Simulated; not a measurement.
A series of runs on AlP (honeycomb monolayer).

The cell holds 2 atoms: 1 Al and 1 P. Its edges and angles: a = 3.894 Å, b = 3.894 Å, c = 23.200 Å, α = 90.0°, β = 90.0°, γ = 120.0°. Vacuum lies along c.

```xyz
2
Lattice="3.8935 0.0000 0.0000 -1.9468 3.3719 0.0000 0.0000 0.0000 23.2000" Properties=species:S:1:pos:R:3
Al    0.0000    2.2479   11.5909
P     1.9468    1.1240   11.6091
```

The structure was relaxed with LDA. The runs that relaxed it are not among those shown.

G0W0 on LDA, 6×6×1 mesh, PAW set soft_1 files, bands and screening cutoff raised together. Program: an electronic-structure code.

```csv
run,1000 / bands,G0W0 gap (eV)
"1088 bands, 135 eV",0.9191,4.113
"594 bands, 90 eV",1.684,4.078
"101 bands, 27 eV",9.901,3.933
```

**Question.** Fit the values against 1000 / bands by a straight line and predict the withheld run, 278 bands, 54 eV (1000 / bands = 3.597). How good is the prediction?

Least squares: the means are x = 4.168 and y = 4.042 eV; Σ(x − x̄)(y − ȳ) = -0.9465 and Σ(x − x̄)² = 49.6, so the slope is -0.01908.

G0W0: 4.121 −0.01908 x eV, with an r.m.s. residual of 0.008 eV. It predicts 4.052 eV; the run gave 4.012 eV, a miss of −0.040 eV, 22 % of the range of the series. The form is too simple for this series.

With all rows in place the slope between neighbours lies between -0.04604 and -0.01248, so the series is no line and its intercept is not to be trusted; the two rows nearest to it give 4.156 eV.

Limits: not at the basis limit; coarse mesh for a sheet.

[Paths, hosts, dates, memory and timing lines, banners, echoed tables and standing remarks are left out of the program output.]

Wall times in the study that this comes from, which may hold more runs than are used here (G0W0, LDA, AlP, 2 atoms, k-mesh 6×6×1, cutoff 420 eV, contour deformation), all on 4 threads of Arm Neoverse V2, shared host:

| empty bands | screening cutoff | wall time |
| --- | --- | --- |
| 590 | 90 eV | 4.1 min |
| 97 | 27 eV | 11 s |
| 274 | 54 eV | 52 s |
| 1084 | 135 eV | 17 min |

[Logs are printed without paths, hosts, clocks, repeated set-up lines and the standing remarks that a program may print on its own settings, such as how far it seeks lower states.]

[Runs of the session that timed out or met a known fault of the program may be left out.]

[Cells called generated may have been cut or substituted from an entry of the Crystallography Open Database or the Materials Project.]

[Hosts, paths, dates, database ids (printed as entryN), source tags and the programs' standing remarks are cut or masked in the printed files.]
